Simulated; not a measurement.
# Simulated STM of H-type CrSe2, 2 layers, 3R stacking

Aim: Tersoff-Hamann images and vacuum spectra of H-type CrSe2, 2 layers, 3R stacking.

Program: an electronic-structure code. Level of theory: plane-wave DFT, PBE-D4, built-in PAW, in the first sound run; inputs show where later runs differ. Results are calculated unless marked as measured.

## Step 1: The starting structure

The cell holds 6 atoms: 4 Se and 2 Cr. Cell: a = 3.210 Å, b = 3.210 Å, c = 50.237 Å, α = 90.0°, β = 90.0°, γ = 120.0°. Vacuum lies along c.

## Step 2: Relaxing the slab

The starting cell is a guess, so the in-plane lattice and the atoms are relaxed first, with the slab cut off from its images along the normal.

input.yaml reads:

```yaml
crystal:
  lattice:
    - [3.21, 0.0, 0.0]
    - [-1.605, 2.7799415461, 0.0]
    - [0.0, 0.0, 50.2374502693]
  atoms:
    - { symbol: Se, position: [0.3333333333, 0.6666666667, 0.4040810171] }
    - { symbol: Cr, position: [0.0, 0.0, 0.4366137702] }
    - { symbol: Se, position: [0.3333333333, 0.6666666667, 0.4691465233] }
    - { symbol: Se, position: [0.6666666667, 0.3333333333, 0.5308534767] }
    - { symbol: Cr, position: [0.3333333333, 0.6666666667, 0.5633862298] }
    - { symbol: Se, position: [0.6666666667, 0.3333333333, 0.5959189829] }
  periodic: [true, true, false]
kpoints:
  mp_grid: { grid: [10, 10, 1] }
hamiltonian:
  xc: pbe
  dispersion: d4
scf:
  occupations: { method: fermi_dirac, width: 0.05 }
  convergence: { dr2_threshold: 1.0e-09 }
relax:
  f_tol: 0.015
  max_steps: 90
  cell: {}
output:
  write_potential: true
  write_density: true
  volumetric_format: npy
```

Run with:

```bash
> dft run input.yaml --threads 2 --pin off --max-ram 3072MiB --backend cpu --events-out ev --progress --plain --runs-dir out
```

Numbers of over 12 decimals in the logs are rounded to 6 here.

Output:

```text
Warning: relax.cell: scf.convergence.dr2_threshold = 1e-9 eV is looser than the 1.55589775463e-10 eV advised for a relaxation that steers and ends on the stress (1e-10 eV for each atom of the cell: 6, times the square of relax.cell.stress_2d_tol = 0.05 N/m over 19.6 Å (the atoms' height at the walk's start and 5 Å past either face), 2.546e-2 GPa, over a crystal's default 0.05). What an SCF threshold leaves in a stress goes as its square root, and in the free energy as the threshold itself, and one threshold admits the most on a small cell: [figures from the program's tests cut] Set scf.convergence.dr2_threshold to 1.55589775463e-10 eV or tighter. [rest of the remark cut]
Engine: dft, x86_64-unknown-linux-gnu
Pseudopotentials: kind: paw
Pseudopotential: Se, paw, valence charge 16, recommended cutoff 420 eV (normal), Se.paw
Pseudopotential: Cr, paw, valence charge 14, recommended cutoff 420 eV (normal), Cr.paw
Functional definition: PBE
  parameter kappa = 0.804
  parameter beta = 0.066725
  exchange = pbe_x(kappa = kappa, mu = beta*pi^2/3)
  correlation = pbe_c(beta = beta)
Crystal: 6 atoms, lattice volume = 448.300 Å³
Basis set: ecut = 420 eV, 8891 PW (Γ), exchange–correlation on 48×48×720 points (8 copies of the dense FFT grid, shifted against one another)
Bands: 56, of which v1, the nominal top of the filled ones, is band 46 counted from 1 (45 counted from 0)
Symmetry: 6 space group operations
Space group: P3m1 (ITA 156), of the structure as read, at distance tolerance 7.7e-5 Å
k-points: 14 of 100 (time reversal used)
Non-local potential: Se, projectors of the file, l = 0: 2, l = 1: 2, l = 2: 3, l = 3: 1
Non-local potential: Cr, projectors of the file, l = 0: 3, l = 1: 2, l = 2: 3, l = 3: 1
PAW form: soft (Blöchl's): semilocal exchange-correlation on the pseudo side does not see the compensation charge
PAW one-centre angular grid: Se, 590 points (default); XC on 64 Gauss nodes
PAW one-centre angular grid: Cr, 590 points (default); XC on 64 Gauss nodes
Initial density: superposition of atomic densities (neutral atoms: chi_scale 0, normalization atom), corrected by the library's trained network
Initial wavefunctions: pseudopotential atomic-orbital guess
Functional: x = pbe(κ = 0.804, μ = 0.219515), c = pbe(β = 0.066725)
SCF iter   1: F=—  HF=-28637.151694 eV  |F-HF|=—  |Δ(HF+E_count)|=         —  Δρ=3.38e-3  dr2=2.87e-1  ethr=1.77e-3  ⟨swp⟩=15.6  Hψ=4361  notcnv=0
preconditioner: auto → Resta (q_TF=auto, 2.095 Å⁻¹)  ε∞=3.0  [insulator: Δε(μ)=0.785 eV  Ē_g=7.438 eV  σ=0.050 eV  W_gap=1.00  n_scr=32 (ndim 8)  ℏωp=10.5 eV  f_vac=0.735  D(μ)=0.00/eV (n_scr^D=0)  ε∞_Penn≈3.0  vacuum switching on, ρ_ref=4.0e-3 e/Å³]
SCF iter   2: F=—  HF=-28637.190525 eV  |F-HF|=—  |Δ(HF+E_count)|=   3.88e-2  Δρ=6.86e-3  dr2=8.74e-1  ethr=3.12e-4  ⟨swp⟩=4.4  Hψ=1539  notcnv=0  defer=17  recentre
SCF iter   3: F=—  HF=-28637.130794 eV  |F-HF|=—  |Δ(HF+E_count)|=   5.97e-2  Δρ=2.56e-3  dr2=4.05e-2  ethr=3.12e-4  ⟨swp⟩=3.4  Hψ=1338  notcnv=0  defer=18
SCF iter   4: F=—  HF=-28637.128291 eV  |F-HF|=—  |Δ(HF+E_count)|=   2.50e-3  Δρ=1.09e-3  dr2=3.21e-3  ethr=4.40e-5  ⟨swp⟩=2.5  Hψ=1226  notcnv=0  defer=18
SCF iter   5: F=—  HF=-28637.130745 eV  |F-HF|=—  |Δ(HF+E_count)|=   2.45e-3  Δρ=4.63e-4  dr2=1.24e-3  ethr=3.49e-6  ⟨swp⟩=3.1  Hψ=1289  notcnv=0  defer=18
SCF iter   6: F=—  HF=-28637.131098 eV  |F-HF|=—  |Δ(HF+E_count)|=   3.52e-4  Δρ=3.25e-4  dr2=8.05e-4  ethr=1.35e-6  ⟨swp⟩=2.4  Hψ=921  notcnv=0  defer=18
SCF iter   7: F=—  HF=-28637.131104 eV  |F-HF|=—  |Δ(HF+E_count)|=   6.60e-6  Δρ=1.50e-4  dr2=1.69e-4  ethr=8.75e-7  ⟨swp⟩=1.9  Hψ=928  notcnv=0  defer=18
SCF iter   8: F=—  HF=-28637.131147 eV  |F-HF|=—  |Δ(HF+E_count)|=   4.29e-5  Δρ=3.13e-5  dr2=6.55e-6  ethr=1.84e-7  ⟨swp⟩=2.6  Hψ=1051  notcnv=0  defer=18
SCF iter   9: F=—  HF=-28637.131057 eV  |F-HF|=—  |Δ(HF+E_count)|=   8.99e-5  Δρ=2.84e-5  dr2=1.30e-5  ethr=7.12e-9  ⟨swp⟩=3.1  Hψ=1509  notcnv=0  defer=18
SCF iter  10: F=—  HF=-28637.131057 eV  |F-HF|=—  |Δ(HF+E_count)|=   6.34e-7  Δρ=1.82e-5  dr2=6.92e-6  ethr=7.12e-9  ⟨swp⟩=2.5  Hψ=976  notcnv=0  defer=18
SCF iter  11: F=—  HF=-28637.131056 eV  |F-HF|=—  |Δ(HF+E_count)|=   5.86e-7  Δρ=4.41e-6  dr2=1.79e-7  ethr=7.12e-9  ⟨swp⟩=2.1  Hψ=892  notcnv=0  defer=18
SCF iter  12: F=—  HF=-28637.131056 eV  |F-HF|=—  |Δ(HF+E_count)|=   1.33e-7  Δρ=1.44e-6  dr2=1.28e-8  ethr=1.94e-10  ⟨swp⟩=3.3  Hψ=1445  notcnv=0  defer=18
SCF iter  13: F=—  HF=-28637.131056 eV  |F-HF|=—  |Δ(HF+E_count)|=   1.57e-8  Δρ=8.51e-7  dr2=1.20e-8  ethr=1.39e-11  ⟨swp⟩=3.1  Hψ=1616  notcnv=0  defer=18
SCF iter  14: F=—  HF=-28637.131056 eV  |F-HF|=—  |Δ(HF+E_count)|=  2.26e-10  Δρ=4.95e-7  dr2=5.46e-9  ethr=1.31e-11  ⟨swp⟩=3.1  Hψ=1099  notcnv=0  defer=18
SCF iter  15: F=-28637.131056 eV  HF=-28637.131056 eV  |F-HF|=5.75e-10  |Δ(HF+E_count)|=  6.22e-10  Δρ=2.03e-7  dr2=7.27e-10  ethr=1.09e-12  ⟨swp⟩=9.1  Hψ=5185  notcnv=0
SCF 1 converged in 15 iterations: F = -28637.131056 eV  dr2 = 7.27e-10
  greatest PAW one-centre occupation: 1.000 electrons in one spin orbital (limit 2), on the Cr atom at site 4 (counted from 0), in its partial waves of l = 0
relax step   1: F+E_penalty+E_count = -28637.13105635 eV  Δ(F+E_penalty+E_count) = +0.000e0 eV  max|allowed force component| = 1.057e0 eV/Å  Δτ_max = 0.0000 Å  P = -6.763 N/m  Ω = 448.300 Å³  fix = [c, alpha, beta]  reactions: c +0.000 N/m  (15 SCF iters, accepted)
Crystal: 6 atoms, lattice volume = 445.343 Å³
Basis set: ecut = 420 eV, 8783 PW (Γ), exchange–correlation on 48×48×720 points (8 copies of the dense FFT grid, shifted against one another)
Initial density: handed on by an earlier stage of this run
Initial wavefunctions: those handed on with the density
iter 1 solved again at ethr=2.26e-4 eV; its pass at ethr=3.10e-3 eV (dr2=2.08e-1 eV) is discarded
SCF iter   1: F=—  HF=-28637.316719 eV  |F-HF|=—  |Δ(HF+E_count)|=         —  Δρ=6.39e-3  dr2=2.29e-1  ethr=2.26e-4  ⟨swp⟩=2.5  Hψ=4168  notcnv=0
preconditioner: auto → Resta (q_TF=auto, 2.098 Å⁻¹)  ε∞=2.9  [insulator: Δε(μ)=0.499 eV  Ē_g=7.739 eV  σ=0.050 eV  W_gap=0.98  n_scr=32 (ndim 8)  ℏωp=10.6 eV  f_vac=0.743  D(μ)=0.02/eV (n_scr^D=0)  ε∞_Penn≈2.9  vacuum switching on, ρ_ref=4.3e-3 e/Å³]
SCF iter   2: F=—  HF=-28637.371835 eV  |F-HF|=—  |Δ(HF+E_count)|=   5.51e-2  Δρ=1.26e-2  dr2=1.02e0  ethr=2.26e-4  ⟨swp⟩=3.8  Hψ=1497  notcnv=0  recentre
SCF iter   3: F=—  HF=-28637.296190 eV  |F-HF|=—  |Δ(HF+E_count)|=   7.56e-2  Δρ=4.23e-3  dr2=9.84e-2  ethr=2.26e-4  ⟨swp⟩=3.1  Hψ=1386  notcnv=0  defer=25
[...]
SCF iter  17: F=-28637.308859 eV  HF=-28637.308859 eV  |F-HF|=6.66e-10  |Δ(HF+E_count)|=   1.15e-9  Δρ=3.23e-7  dr2=8.72e-10  ethr=1.09e-12  ⟨swp⟩=10.4  Hψ=4846  notcnv=0
SCF 3 converged in 17 iterations: F = -28637.308859 eV  dr2 = 8.72e-10
relax step   3: F+E_penalty+E_count = -28637.30885920 eV  Δ(F+E_penalty+E_count) = -2.521e-2 eV  max|allowed force component| = 1.779e-1 eV/Å  Δτ_max = 0.1477 Å  P = +0.330 N/m  Ω = 436.131 Å³  energy of the carried Pulay correction = +4.538e-4 eV  fix = [c, alpha, beta]  reactions: c +0.000 N/m  (17 SCF iters, accepted)
[...]
relax step   4: F+E_penalty+E_count = -28637.31665335 eV  Δ(F+E_penalty+E_count) = -7.794e-3 eV  max|allowed force component| = 1.317e-1 eV/Å  Δτ_max = 0.1752 Å  P = -0.411 N/m  Ω = 436.059 Å³  energy of the carried Pulay correction = +4.565e-4 eV  fix = [c, alpha, beta]  reactions: c -0.000 N/m  (16 SCF iters, accepted)
[...]
relax step   5: F+E_penalty+E_count = -28637.32121654 eV  Δ(F+E_penalty+E_count) = -4.563e-3 eV  max|allowed force component| = 1.426e-2 eV/Å  Δτ_max = 0.0532 Å  P = -0.029 N/m  Ω = 436.434 Å³  energy of the carried Pulay correction = +4.424e-4 eV  fix = [c, alpha, beta]  reactions: c -0.000 N/m  (14 SCF iters, accepted)
[...]
relax step   6: F+E_penalty+E_count = -28637.32166142 eV  Δ(F+E_penalty+E_count) = -4.449e-4 eV  max|allowed force component| = 1.019e-2 eV/Å  Δτ_max = 0.0245 Å  P = +0.059 N/m  Ω = 436.411 Å³  energy of the carried Pulay correction = +4.432e-4 eV  fix = [c, alpha, beta]  reactions: c +0.000 N/m  (13 SCF iters, accepted)
[...]
relax step   7: F+E_penalty+E_count = -28637.32166752 eV  Δ(F+E_penalty+E_count) = -6.093e-6 eV  max|allowed force component| = 4.700e-3 eV/Å  Δτ_max = 0.0017 Å  P = +0.010 N/m  Ω = 436.511 Å³  energy of the carried Pulay correction = +4.395e-4 eV  fix = [c, alpha, beta]  reactions: c +0.000 N/m  (10 SCF iters, accepted)
Initial wavefunctions: pseudopotential atomic-orbital guess (no wavefunctions were taken with the density)
iter 1 solved again at ethr=3.47e-6 eV; its pass at ethr=3.10e-3 eV (dr2=3.19e-3 eV) is discarded
SCF iter   1: F=—  HF=-28637.321305 eV  |F-HF|=—  |Δ(HF+E_count)|=         —  Δρ=1.12e-5  dr2=3.58e-7  ethr=3.47e-6  ⟨swp⟩=5.0  Hψ=6633  notcnv=0
eigensolver tolerance schedule: the retry pair's looser diagonalisation over-reported the residual by 8904.41 of it (diagonalisation noise at an unbounded share of the residual, at the tolerance the schedule requests for it); recorded, not acted on — ethr = c·dr2/N_el stays at c = 1.0e-1
SCF iter   2: F=—  HF=-28637.321218 eV  |F-HF|=—  |Δ(HF+E_count)|=   8.78e-5  Δρ=1.31e-5  dr2=1.30e-6  ethr=3.90e-10  ⟨swp⟩=5.2  Hψ=2573  notcnv=0
SCF iter   3: F=—  HF=-28637.321218 eV  |F-HF|=—  |Δ(HF+E_count)|=   7.72e-8  Δρ=1.87e-5  dr2=2.00e-6  ethr=3.90e-10  ⟨swp⟩=3.0  Hψ=1475  notcnv=0
SCF iter   4: F=—  HF=-28637.321218 eV  |F-HF|=—  |Δ(HF+E_count)|=   1.41e-7  Δρ=3.91e-6  dr2=3.89e-8  ethr=3.90e-10  ⟨swp⟩=2.7  Hψ=1099  notcnv=0
SCF iter   5: F=—  HF=-28637.321218 eV  |F-HF|=—  |Δ(HF+E_count)|=   1.62e-8  Δρ=2.09e-6  dr2=9.54e-8  ethr=4.22e-11  ⟨swp⟩=2.9  Hψ=1242  notcnv=0
SCF iter   6: F=—  HF=-28637.321218 eV  |F-HF|=—  |Δ(HF+E_count)|=   5.16e-9  Δρ=8.16e-7  dr2=4.28e-9  ethr=4.22e-11  ⟨swp⟩=2.7  Hψ=1017  notcnv=0
SCF iter   7: F=—  HF=-28637.321218 eV  |F-HF|=—  |Δ(HF+E_count)|=  2.87e-10  Δρ=6.90e-7  dr2=2.90e-9  ethr=4.65e-12  ⟨swp⟩=3.1  Hψ=1204  notcnv=0
SCF iter   8: F=-28637.321218 eV  HF=-28637.321218 eV  |F-HF|=4.00e-11  |Δ(HF+E_count)|=  8.73e-11  Δρ=2.26e-7  dr2=3.44e-10  ethr=1.09e-12  ⟨swp⟩=12.7  Hψ=5899  notcnv=0
SCF 8 converged in 8 iterations: F = -28637.321218 eV  dr2 = 3.44e-10
relax step   8: F+E_penalty+E_count = -28637.32121760 eV  Δ(F+E_penalty+E_count) = +4.499e-4 eV  max|allowed force component| = 4.700e-3 eV/Å  Δτ_max = 0.0000 Å  P = +0.013 N/m  Ω = 436.511 Å³  fix = [c, alpha, beta]  reactions: c +0.000 N/m  stress off target by 1.25e-2 N/m on what of the cell is left free  SCF on the basis re-selected at this cell (its energy is not comparable with the rows above)  (8 SCF iters)
basis re-selected at this cell: Δ(F+E_penalty+E_count) = +4.499e-4 eV, ΔP = +0.002 N/m vs the last step (what re-selecting the basis moved, of the pressure what is left beyond the Pulay correction that the steps carried, after the strain that the cell walked since its last selection, with what the two solves' SCF thresholds leave and, on support functions, any second-order correction that the steps lacked; it is no m [...]
WARN: The output density's exchange-correlation potential varies sharply where the density is thin. Do not read a vacuum level from v_tot or v_xc, or from such a field of the output density. On a cell that repeats whose density bears no net charge and no dipole along the vacuum's axis use v_es (v_loc + v_h of the components); under efield.dipole_correction with no amplitude use v_es + v_field, which holds any externa [...]
SCF converged after 8 iterations
Free energy (F): -28637.321218 eV
Harris-Foulkes:  -28637.321218 eV  (|F-HF|=4.00e-11)
Internal energy: -28637.321131 eV  (E = F + TS)
E sigma→0 (E₀):  -28637.321174 eV
Entropy (-TS):   -0.000086 eV (-0.014 meV/atom)
Fermi energy:    -4.741670 eV
--- Per-component energies (eV) ---
  E_band       = -3361.249256
  E_kinetic    = 1166.659743
  E_local      = -773373.133909  (includes V_loc(G=0)·N_el)
  E_nonlocal   = -2223.137847
  E_hartree    = 385713.503512
  E_xc         = -699.174710
  E_vxc        = -753.156551  (∫ρ·V_xc dr)
  E_paw        = -10036.558768  (= ΣΔE_a)
  E_vpaw       = 394.517746  (= ΣTr[D̂ρ^β])
  E_aug_tail   = -0.001530  (compensation charges beyond the density's cutoff)
  E_ewald      = 370817.240185
  E_disp       = -2.717807  (pairwise vdW)
  E_smearing   = -0.000086  (= −TS)
  E_closure    = 0.000000  (closes the sum)
  Σ components = -28637.321218   (vs F -28637.321218, Δ=0.00e0)
--- Forces (eV/Å), atoms counted from 1 ---
  atom   1  Se     0.00000000    -0.00000000    -0.00303858
  atom   2  Cr     0.00000000     0.00000000     0.00470013
  atom   3  Se     0.00000000    -0.00000000    -0.00154586
  atom   4  Se     0.00000000    -0.00000000    -0.00052426
  atom   5  Cr     0.00000000     0.00000000    -0.00119915
  atom   6  Se     0.00000000    -0.00000000     0.00160873
  max |Σ_I F_I| component: 1.01e-6 eV/Å
--- 2D stress c σ (N/m, compression-positive) ---
        0.012505       0.000000      -0.000000
        0.000000       0.012505       0.000000
       -0.000000       0.000000       0.000000
  P = ½ c Tr σ = 0.0125 N/m
--- Band table (eV; the first three rows and the last of 14) ---
  k-point 0: bands = [... 42 lower, -6.0485, -6.0485, -5.5921, -5.0461, -2.3309, -2.3309, -2.2327, -2.2327, ... 6 higher]
  k-point 1: bands = [... 42 lower, -6.1758, -5.9730, -5.5930, -5.1399, -2.8795, -2.8367, -2.7941, -2.7146, ... 6 higher]
  k-point 2: bands = [... 42 lower, -6.5002, -6.1480, -5.7116, -5.5279, -3.7453, -3.5726, -3.4268, -3.1284, ... 6 higher]
  k-point 13: bands = [... 42 lower, -6.9802, -6.8697, -5.3037, -5.2417, -4.3562, -4.3006, -3.5885, -3.5220, ... 6 higher]
  the weakly bound empty levels are not read free of the cell's end (no_gap_told)
--- Relaxed structure (7 steps of the walk, 7 accepted, 1 SCFs on fresh bases) ---
  F+E_penalty+E_count = -28637.32121760 eV   max|allowed force component| = 4.700e-3 eV/Å   (the final SCF, on the basis selected at the relaxed cell)
  cell:  # Å, volume = 436.5106 Å³
    - [3.167512, 0.0, 0]
    - [-1.583756, 2.743146, 0]
    - [0, 0, 50.2374502693]
  atoms:
    - { symbol: Se, position: [0.333333, 0.666667, 0.406668] }
    - { symbol: Cr, position: [-1.8503717076816665e-17, -2.4671622769088882e-17, 0.437985] }
    - { symbol: Se, position: [0.333333, 0.666667, 0.469218] }
    - { symbol: Se, position: [0.666667, 0.333333, 0.530767] }
    - { symbol: Cr, position: [0.333333, 0.666667, 0.562036] }
    - { symbol: Se, position: [0.666667, 0.333333, 0.593326] }
```

Elapsed: 51 s, on 2 threads of AMD EPYC 9R45, shared host; peak memory 0.89 GiB.

This run has no spin polarisation, although Cr can carry a moment.

The steps of the relaxation:

```csv
step,energy less that of the first step (eV),largest force component (eV/Å),volume (Å³)
1,0.0000,1.0574,448.30
2,-0.1526,0.4613,445.34
3,-0.1778,0.1779,436.13
4,-0.1856,0.1317,436.06
5,-0.1902,0.0143,436.43
6,-0.1906,0.0102,436.41
7,-0.1906,0.0047,436.51
8*,-0.1902,0.0047,436.51
```

Relaxation steps marked * repeat the geometry before them on a plane-wave basis chosen anew for their cell, so energy and pressure can jump there.

Forces are held to the 6 operations that the run works with; a distortion that breaks them can't arise in this run.

```csv
cell as run,before,after,change
a (Å),3.210,3.168,-1.3 %
b (Å),3.210,3.168,-1.3 %
```

The atoms that moved most (Å, along periodic axes as changes of fractional coordinates times the final cell, across vacuum about the mean position):

```csv
atom,dx,dy,dz,length
Se6,0.000,0.000,-0.130,0.130
Se1,0.000,0.000,0.130,0.130
Cr2,0.000,0.000,0.069,0.069
Cr5,0.000,0.000,-0.068,0.068
```

The relaxed structure:

```xyz
6
Lattice="3.1675 0.0000 0.0000 -1.5838 2.7431 0.0000 0.0000 0.0000 50.2375" Properties=species:S:1:pos:R:3
Se    0.0000    1.8288   20.4299
Cr    0.0000    0.0000   22.0032
Se    0.0000    1.8288   23.5723
Se    1.5838    0.9144   26.6644
Cr    0.0000    1.8288   28.2353
Se    1.5838    0.9144   29.8072
```

The lattice constant a goes from 3.210 to 3.168 Å.

(Part 1 of 3 ends here.)

[Logs are printed without paths, hosts, clocks, repeated set-up lines and the standing remarks that a program may print on its own settings, such as how far it seeks lower states.]

[Hosts, paths, dates, database ids (printed as entryN), source tags and the programs' standing remarks are cut or masked in the printed files.]
